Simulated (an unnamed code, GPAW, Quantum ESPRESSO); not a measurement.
# Effective band structure of SrMgAl4Si4 (Mg on 50 % of the Sr sites, one arrangement), part 2 of 8

Aim: the bands of SrMgAl4Si4 (Mg on 50 % of the Sr sites, one arrangement) unfolded onto the small cell's zone, to see what the second element does to them.

unnamed code, Quantum ESPRESSO 7.5 and GPAW 26.7.0; DFT, PBEsol, plane-wave PAW, default files, scalar-relativistic (the session's first sound run).

So far: Starting point; Relaxation.

The structure was built from a prototype and need not be the compound's stable phase.

### 3. Unfolding onto the small cell

The supercell folds the bands of 4 small cells together. Projecting each state on the small cell's wave vectors undoes that and gives the initial-state part of what angle-resolved photoemission maps, without matrix elements.

Input file input.yaml:

```yaml
crystal:
  lattice:
    - [-4.1235047686, 0.0, 6.9643702288]
    - [-4.1235047686, 0.0, -6.9643702288]
    - [4.1235047686, -7.1421197645, 0.0]
  atoms:
    - { symbol: Mg, position: [0.5, 0.5, 0.5] }
    - { symbol: Sr, position: [0.5, 0.5, 0.0] }
    - { symbol: Sr, position: [0.0, 0.0, 0.5] }
    - { symbol: Mg, position: [0.0, 0.0, 0.0] }
    - { symbol: Si, position: [0.459798406, 0.1984864367, 0.1709157389] }
    - { symbol: Si, position: [0.4672708927, 0.2109711742, 0.6607315973] }
    - { symbol: Si, position: [0.9672708927, 0.7109711742, 0.1607315973] }
    - { symbol: Si, position: [0.959798406, 0.6984864367, 0.6709157389] }
    - { symbol: Si, position: [0.5327291073, 0.7890288258, 0.3392684027] }
    - { symbol: Si, position: [0.540201594, 0.8015135633, 0.8290842611] }
    - { symbol: Si, position: [0.040201594, 0.3015135633, 0.3290842611] }
    - { symbol: Si, position: [0.0327291073, 0.2890288258, 0.8392684027] }
    - { symbol: Al, position: [0.6494827207, 0.014908513, 0.1676962466] }
    - { symbol: Al, position: [0.6461003622, 0.0220255346, 0.6659366711] }
    - { symbol: Al, position: [0.1461003622, 0.5220255346, 0.1659366711] }
    - { symbol: Al, position: [0.1494827207, 0.514908513, 0.6676962466] }
    - { symbol: Al, position: [0.3538996378, 0.9779744654, 0.3340633289] }
    - { symbol: Al, position: [0.3505172793, 0.985091487, 0.8323037534] }
    - { symbol: Al, position: [0.8505172793, 0.485091487, 0.3323037534] }
    - { symbol: Al, position: [0.8538996378, 0.4779744654, 0.8340633289] }
kpoints:
  mp_grid: { grid: [6, 6, 4] }
scf:
  occupations: { method: fermi_dirac, width: 0.05 }
  n_extra_bands: 22
hamiltonian:
  xc: pbesol
  pseudopotentials: { kind: paw }
output:
  forces: true
  stress: true
  efg: { contact_densities: true }
  dos:
    projected:
      site_lists:
        Mg1: [0, 3]
        Sr2: [1, 2]
        Si5: [4, 7, 9, 10]
        Si6: [5, 6, 8, 11]
        Al13: [12, 15, 17, 18]
        Al14: [13, 14, 16, 19]
    de: 0.05
    e_range: [-30, 12]
    method: { smearing: { sigma: 0.1, scheme: gaussian } }
  eigenstates:
    kpoints:
      - [0.0, 0.0, 0.0]
      - [-0.05, -0.05, 0.0]
      - [-0.1, -0.1, 0.0]
      - [-0.15, -0.15, 0.0]
      - [-0.2, -0.2, 0.0]
      - [-0.25, -0.25, 0.0]
      # [... 36 more points ...]
      - [0.13888917, 0.13888917, 0.444445]
      - [0.166667, 0.166667, 0.333334]
    e_range: [-9.0, 4.0]
    unfold: { supercell_matrix: [[-1, 0, 1], [-1, 0, -1], [0, -2, 0]] }
```

Command:

```bash
$ dft run input.yaml --threads 8 --pin off --max-ram 22528MiB --backend cpu --events-out ev --progress --plain --runs-dir out
```

Numbers of over 12 decimals in the logs are rounded to 6 here.

The program printed:

```text
[...]
Sr: output.efg is read without spin–orbit coupling, which moves field gradients at and beside such atoms by some per cent and up to a factor of two; PAW files take it under magnetization.noncollinear and magnetization.spin_orbit
[...]
Crystal: 20 atoms, lattice volume = 410.209 Å³
Basis set: ecut = 420 eV, 8029 PW (Γ), exchange–correlation on 120×120×120 points (8 copies of the dense FFT grid, shifted against one another)
Bands: 70, of which v1, the nominal top of the filled ones, is band 48 counted from 1 (47 counted from 0)
Symmetry: 4 space group operations
[...]
k-points: 76 of 144
[...]
SCF iter   1: F=—  HF=-19979.503364 eV  |F-HF|=—  |Δ(HF+E_count)|=         —  Δρ=2.62e-3  dr2=4.74e-2  ethr=1.77e-3  ⟨swp⟩=8.0  Hψ=28565  notcnv=0  defer=270
[...]
SCF iter   8: F=-19979.493658 eV  HF=-19979.493658 eV  |F-HF|=1.62e-8  |Δ(HF+E_count)|=   8.09e-9  Δρ=9.74e-7  dr2=2.04e-8  ethr=1.04e-10  ⟨swp⟩=13.3  Hψ=28744  notcnv=0
SCF 1 converged in 8 iterations: F = -19979.493658 eV  dr2 = 2.04e-8
[...]
NSCF: frozen V_eff on 44 k-points
SCF converged after 8 iterations
Free energy (F): -19979.493658 eV
[...]
Internal energy: -19979.467911 eV  (E = F + TS)
E sigma→0 (E₀):  -19979.480785 eV
Entropy (-TS):   -0.025747 eV (-1.287 meV/atom)
Fermi energy:    6.855716 eV
[...]
--- Forces (eV/Å), atoms counted from 1 ---
  atom   1  Mg    -0.00000000    -0.00000000     0.00000000
  atom   2  Sr     0.00000000     0.00000000    -0.00000000
  atom   3  Sr     0.00000000     0.00000000     0.00000000
  atom   4  Mg     0.00000000     0.00000000     0.00000000
  atom   5  Si    -0.00530250     0.00250416     0.00664985
  atom   6  Si    -0.00284152     0.00116933     0.00405294
  atom   7  Si    -0.00284152     0.00116933     0.00405294
  atom   8  Si    -0.00530250     0.00250416     0.00664985
  atom   9  Si     0.00284152    -0.00116933    -0.00405294
  atom  10  Si     0.00530250    -0.00250416    -0.00664985
  atom  11  Si     0.00530250    -0.00250416    -0.00664985
  atom  12  Si     0.00284152    -0.00116933    -0.00405294
  atom  13  Al    -0.00438936     0.00206694     0.00823327
  atom  14  Al     0.00079791    -0.00098483     0.00433654
  atom  15  Al     0.00079791    -0.00098483     0.00433654
  atom  16  Al    -0.00438936     0.00206694     0.00823327
  atom  17  Al    -0.00079791     0.00098483    -0.00433654
  atom  18  Al     0.00438936    -0.00206694    -0.00823327
  atom  19  Al     0.00438936    -0.00206694    -0.00823327
  atom  20  Al    -0.00079791     0.00098483    -0.00433654
  max |Σ_I F_I| component: 8.67e-19 eV/Å
--- Stress (GPa, compression-positive) ---
       -0.373832       0.345755      -0.291144
        0.345755       0.205052       0.167583
       -0.291144       0.167585       1.230257
  P = ⅓ Tr σ = 0.3538 GPa (3.538 kbar)
--- PAW observables at the nuclei: V_zz in 10²¹ V/m², potentials from the cell's mean, atoms counted from 1 ---
  atom   1  Mg V_zz =    -0.303273   η = 0.1240   by run symmetry: allowed
            electrostatic potential = -1100.324126 V   contact ρ = 7763.527989 e/Å³
  atom   2  Sr V_zz =    +1.040038   η = 0.8651   by run symmetry: allowed
            electrostatic potential = -5507.809714 V   contact ρ = 400386.049392 e/Å³
  atom   3  Sr V_zz =    +1.040038   η = 0.8651   by run symmetry: allowed
            electrostatic potential = -5507.809714 V   contact ρ = 400386.049392 e/Å³
  atom   4  Mg V_zz =    -0.303273   η = 0.1240   by run symmetry: allowed
            electrostatic potential = -1100.324126 V   contact ρ = 7763.527989 e/Å³
  atom   5  Si V_zz =    -1.097595   η = 0.7466   by run symmetry: allowed
            electrostatic potential = -1359.604405 V   contact ρ = 12763.144283 e/Å³
  atom   6  Si V_zz =    +1.289619   η = 0.1497   by run symmetry: allowed
            electrostatic potential = -1359.734994 V   contact ρ = 12762.935006 e/Å³
  atom   7  Si V_zz =    +1.289619   η = 0.1497   by run symmetry: allowed
            electrostatic potential = -1359.734994 V   contact ρ = 12762.935006 e/Å³
  atom   8  Si V_zz =    -1.097595   η = 0.7466   by run symmetry: allowed
            electrostatic potential = -1359.604405 V   contact ρ = 12763.144283 e/Å³
  atom   9  Si V_zz =    +1.289619   η = 0.1497   by run symmetry: allowed
            electrostatic potential = -1359.734994 V   contact ρ = 12762.935006 e/Å³
  atom  10  Si V_zz =    -1.097595   η = 0.7466   by run symmetry: allowed
            electrostatic potential = -1359.604405 V   contact ρ = 12763.144283 e/Å³
  atom  11  Si V_zz =    -1.097595   η = 0.7466   by run symmetry: allowed
            electrostatic potential = -1359.604405 V   contact ρ = 12763.144283 e/Å³
  atom  12  Si V_zz =    +1.289619   η = 0.1497   by run symmetry: allowed
            electrostatic potential = -1359.734994 V   contact ρ = 12762.935006 e/Å³
  atom  13  Al V_zz =    -0.471139   η = 0.6749   by run symmetry: allowed
            electrostatic potential = -1227.743420 V   contact ρ = 10043.721284 e/Å³
  atom  14  Al V_zz =    +0.472011   η = 0.4264   by run symmetry: allowed
            electrostatic potential = -1227.952833 V   contact ρ = 10043.229450 e/Å³
  atom  15  Al V_zz =    +0.472011   η = 0.4264   by run symmetry: allowed
            electrostatic potential = -1227.952833 V   contact ρ = 10043.229450 e/Å³
  atom  16  Al V_zz =    -0.471139   η = 0.6749   by run symmetry: allowed
            electrostatic potential = -1227.743420 V   contact ρ = 10043.721284 e/Å³
  atom  17  Al V_zz =    +0.472011   η = 0.4264   by run symmetry: allowed
            electrostatic potential = -1227.952833 V   contact ρ = 10043.229450 e/Å³
  atom  18  Al V_zz =    -0.471139   η = 0.6749   by run symmetry: allowed
            electrostatic potential = -1227.743420 V   contact ρ = 10043.721284 e/Å³
  atom  19  Al V_zz =    -0.471139   η = 0.6749   by run symmetry: allowed
            electrostatic potential = -1227.743420 V   contact ρ = 10043.721284 e/Å³
  atom  20  Al V_zz =    +0.472011   η = 0.4264   by run symmetry: allowed
            electrostatic potential = -1227.952833 V   contact ρ = 10043.229450 e/Å³
--- Band table (eV; the first three rows and the last of 76) ---
  k-point 0: bands = [... 44 lower, 5.8900, 6.5179, 6.7457, 7.1419, 7.1698, 7.2990, 7.3420, 7.5132, ... 18 higher]
  k-point 1: bands = [... 44 lower, 5.9896, 6.0625, 6.7536, 6.8491, 6.8845, 7.7755, 7.8371, 8.1255, ... 18 higher]
  k-point 2: bands = [... 44 lower, 6.3604, 6.3604, 6.3978, 6.3978, 7.3685, 7.3685, 7.8569, 7.8569, ... 18 higher]
  k-point 75: bands = [... 44 lower, 5.3181, 5.3181, 6.2134, 6.2134, 7.5893, 7.5893, 7.8218, 7.8218, ... 18 higher]
```

It took 34 s on 8 threads of Arm Neoverse V2, shared host; peak memory 2.6 GiB.

Numbers from this step:

```
pressure                                       : 0.3538 GPa
zero of energy                                 : Fermi level
share of occupied states in no projected shell : 0.0164 of the occupied states in the window
DOS at the Fermi level                         : 3.102 states/eV/cell
```

A(k,E), total over k along the path and E. Zero: Fermi level.

Ten even steps from '_' (0.03 eV⁻¹) to '@' (3.73 eV⁻¹), each cell a mean:
```
++**%%++++--::::::::--++====++**++++==--==++==......::::::..
@@@@##==----::----::..::++==++%%@@%%====++++--::::....::--::
##++====------::..::____--****==##%%%%%%**------......------
::--::..........--..__..::::++**--::::--::....----..::==----
====--..............______....::++--::::------::==++##**----
++--::::..____..........______..++**==--....::====++==..____
****++::--::::::____________::++##****++--............______
::--::==--::--..__________::==--::----====::--::::::....__..
++----..------::..______::--::--==**##**++--..::==++++------
::--==--::::..::--::::----::------::::..--++++--::::::----==
__::..----==++--==++**==::::--::____....::--==++++++==--::..
____::..::..--==------::::--....______::--::::::::::--::::..
____....::::::::::....::--::..________::--==--..____..::..::
______::::::..__::::..::==::::______........::::______..::::
______::--::------======--==..______..______..::::______..::
....::::::........==**--::::::......__________::::::::::--==
::....__..::------::......____..::..____________::--====----
____________....__________________________________......____
____________________________________________________________
________................::..____________________............
....::::::::::----==++::..::::....____________::::::::::--++
::::..______::::--::..::______..::::..____..::..__::::--::..
```
Columns: k along the path (Å⁻¹) from 0 to 4.24 (not evenly spaced); rows upwards: E (eV) from -8.7 to 3.59.

Peaks of A(k,E) at the labelled points: for each region the eleven nearest the zero at most, each over 6 % of that point's highest, and the highest may be left out; weight and spread sum the levels within three half widths or 0.3 eV, so near peaks share levels. Peaks of the spectral function, the first 40 of 54 rows:

```csv
point,weight on,E (eV),A (1/eV),weight near the peak,rms spread of levels (eV)
Γ,total,-8.34,1.527,0.952,0.032
Γ,total,-5.7,1.108,1.021,0.294
Γ,total,-5.12,0.72,0.98,0.292
Γ,total,-1.26,3.315,2.031,0.031
Γ,total,0.3,3.65,3.006,0.222
Γ,total,0.92,2.089,1.753,0.263
Γ,total,2.64,4.734,4.414,0.216
Γ,total,3.28,2.313,2.704,0.364
M,total,-8.66,1.689,1,0.001
M,total,-7.78,1.688,0.997,0.019
M,total,-5.78,1.721,1.074,0.087
M,total,-4.58,1.649,0.96,0
M,total,-3.1,1.793,1.283,0.251
M,total,-2.46,2.938,1.938,0.091
M,total,-1,1.899,1.093,0.052
M,total,-0.34,1.703,0.928,0
M,total,1.16,0.899,0.599,0.138
M,total,2.46,2.283,1.539,0.071
M,total,3.48,1.581,1.004,0.079
K,total,-7.96,3.084,1.995,0.069
K,total,-5.02,3.456,2.949,0.192
K,total,-4.68,2.296,2.949,0.192
K,total,-3.76,0.455,0.112,0
K,total,-2.46,2.869,2.727,0.228
K,total,0.66,1.093,0.652,0
K,total,1.68,0.366,0.164,0
A,total,-4.56,0.228,0.083,0
A,total,-3.54,1.427,0.97,0.203
A,total,-2.96,1.547,1.658,0.302
A,total,-2.12,0.758,0.332,0.096
A,total,-1.02,3.487,2.054,0.024
A,total,-0.2,3.377,1.951,0.022
A,total,0.74,1.836,0.969,0
A,total,2.12,3.617,3.079,0.184
A,total,3.3,1.532,1.217,0.27
L,total,-8.66,1.675,1,0.001
L,total,-7.68,1.686,1.003,0.02
L,total,-5.8,1.93,1.926,0.201
L,total,-5.44,1.865,1.926,0.201
L,total,-2.4,2.413,2.062,0.144
```

The DOS has structure finer than the step of the table below, so its rows give means over 1 eV, whole bins alone (the curve runs from -18.8 to 3.33 eV). Peaks (eV: height): total -16.9: 46.2, -7.7: 15.2, -2.5: 13.1, 2.8: 14.7; Si 3p -5.6: 3.89, -4.3: 3.85, -2.5: 6.97, -1.1: 9.33; Al 3p -7.7: 5.50, -2.5: 4.58, -2.0: 3.43, 2.6: 4.87; Si 3s -8.7: 3.46, -7.7: 8.72, -4.4: 1.34; Al 3s -10.0: 1.09, -8.7: 1.53, -5.6: 2.80, 1.2: 2.04.

* holds the states left over by the projection beside any projected weight of its own, shared among the starred shells. DOS against E, zero at the Fermi level; means over each step; 7 of 11 lines; values in states/eV/cell:

```csv
E (eV),total,Si 3p,Al 3p,Si 3s,Al 3s,Mg 3s,Mg 3p*
-18,0,0,0,0,0,0,0
-17,12.0,0.237,0.126,0.0630,0.0174,0.00267,4.0e-6
-16,0.00141,1.5e-5,0,0,0,0,0
-15,0,0,0,0,0,0,0
-14,0,0,0,0,0,0,0
-13,0,0,0,0,0,0,0
-12,0,0,0,0,0,0,0
-11,0.161,0.00932,0.00874,0.0587,0.0586,0.00800,2.0e-4
-10,2.79,0.249,0.456,1.00,0.873,0.0633,0.00399
-9,4.88,0.401,1.34,1.94,0.987,0.0694,0.00842
-8,7.71,0.219,2.61,4.15,0.417,0.0862,0.0183
-7,0.463,0.00496,0.166,0.276,0.00459,0.00155,0.00129
-6,2.82,1.31,0.368,0.114,0.916,0.0434,0.0104
-5,6.94,3.16,1.02,0.757,1.60,0.200,0.0317
-4,7.14,3.18,1.69,1.01,0.856,0.182,0.0447
-3,8.71,4.47,2.96,0.422,0.437,0.141,0.0719
-2,11.0,6.44,3.09,0.450,0.359,0.198,0.160
-1,9.31,6.66,1.63,0.248,0.153,0.121,0.197
0,3.44,1.78,0.617,0.191,0.415,0.0663,0.179
1,7.95,1.22,2.31,0.632,1.50,0.686,0.753
2,10.7,2.01,3.41,0.645,1.35,0.470,1.33
```

Sums over each group's atoms; a table of it gives point samples, which can step over narrow peaks. The DOS of the group by E, zero at the Fermi level; 7 of 12 lines; values in states/eV:

```csv
E (eV),Si6: Si 3p,Si5: Si 3p,Al14: Al 3p,Al13: Al 3p,Si5: Si 3s,Si6: Si 3s,Al13: Al 3s
-18,0,0,0,0,0,0,0
-17,0.414,0.199,0.128,0.210,0.0519,0.117,0.0294
-16,0,0,0,0,0,0,0
-15,0,0,0,0,0,0,0
-14,0,0,0,0,0,0,0
-13,0,0,0,0,0,0,0
-12,0,0,0,0,0,0,0
-11,4.8e-6,0,0,0,3.2e-5,3.5e-5,3.0e-5
-10,0.163,0.126,0.248,0.273,0.468,0.652,0.368
-9,0.175,0.155,0.584,0.523,0.847,0.725,0.382
-8,0.0713,0.109,1.20,0.751,1.26,1.90,0.215
-7,0,0,0,2.6e-6,4.7e-6,0,0
-6,0.229,0.316,0.0786,0.0753,0.0299,0.0203,0.234
-5,1.58,1.56,0.505,0.518,0.382,0.381,0.715
-4,1.63,1.34,0.823,0.726,0.487,0.541,0.433
-3,2.03,2.73,1.56,1.68,0.167,0.194,0.277
-2,3.40,2.87,1.57,1.48,0.266,0.146,0.235
-1,3.84,3.98,0.759,1.07,0.151,0.134,0.0866
0,0.799,0.839,0.271,0.297,0.0704,0.114,0.226
1,0.503,0.777,0.986,1.43,0.400,0.266,0.801
2,0.933,1.01,1.50,1.72,0.327,0.301,0.562
3,1.52,1.33,2.05,2.04,0.290,0.378,0.711
```

Simulated valence spectra by photon energy, shown to 13 eV, since a deeper line would dwarf them at some energies; the 100 % can be that line's tail at the edge; this run's widths, added to any smearing of the DOS itself: Gaussian 0.3 eV, Lorentzian 0.1 eV plus 0.08 an eV of depth. Table of intensity by binding energy, zero at the Fermi level; values in % of the maximum within 13 eV:

```csv
binding energy (eV),21.2 eV,150 eV,1486.7 eV,5950 eV
-1,2.14,2.32,2.22,1.78
0,27.3,21.8,13.4,8.39
1,93.9,93.7,43.1,21.7
2,85.3,92.9,49.5,30.0
3,62.9,75.1,45.1,30.7
4,56.7,65.6,59.5,50.2
5,55.9,61.6,61.7,53.4
6,25.9,28.5,31.1,27.3
7,16.1,20.9,32.9,32.3
8,44.4,58.7,95.7,95.7
9,34.2,42.3,68.9,68.2
10,22.0,25.7,44.9,44.7
11,6.82,8.55,18.8,18.5
12,-,4.00,13.4,12.9
```

Maxima picked by a test of local sharpness, so broad peaks and shoulders can be missing; peaks within 0.45 eV of a curve's cut are left out. Valence peaks, by row:

```csv
photon energy (eV),binding energy (eV),height (% of the maximum within 13 eV),main shell,its share (%)
21.2,7.8,45.84,Si 3s,69.4
21.2,4.35,60.51,Si 3p,41.48
21.2,1.15,100,Si 3p,58.73
150,16.9,53.57,Sr 4p,95.74
150,7.8,61.37,Si 3s,70.02
150,4.3,69.22,Si 3p,48.92
150,2.4,93.45,Si 3p,64.71
150,1.15,100,Si 3p,78.93
1487,16.9,409.4,Sr 4p,99.52
1487,7.8,100,Si 3s,85.17
1487,4.45,66.79,Si 3s,43.92
1487,2.4,51.61,Si 3p,37.14
5950,16.9,388.3,Sr 4p,99.57
5950,7.8,100,Si 3s,87.85
5950,4.5,57.89,Si 3s,51.63
5950,2.45,32.91,Si 3s,48.04
```

[end of part 2 of 8]

[Logs are printed without paths, hosts, clocks, repeated set-up lines and the standing remarks that a program may print on its own settings, such as how far it seeks lower states.]

[Hosts, paths, dates, database ids (printed as entryN), source tags and the programs' standing remarks are cut or masked in the printed files.]

[Maps of the electrostatic potential energy from the unnamed code leave out the sawtooth potential of an applied field or a dipole correction, so their vacuum need not be flat; work functions include it.]
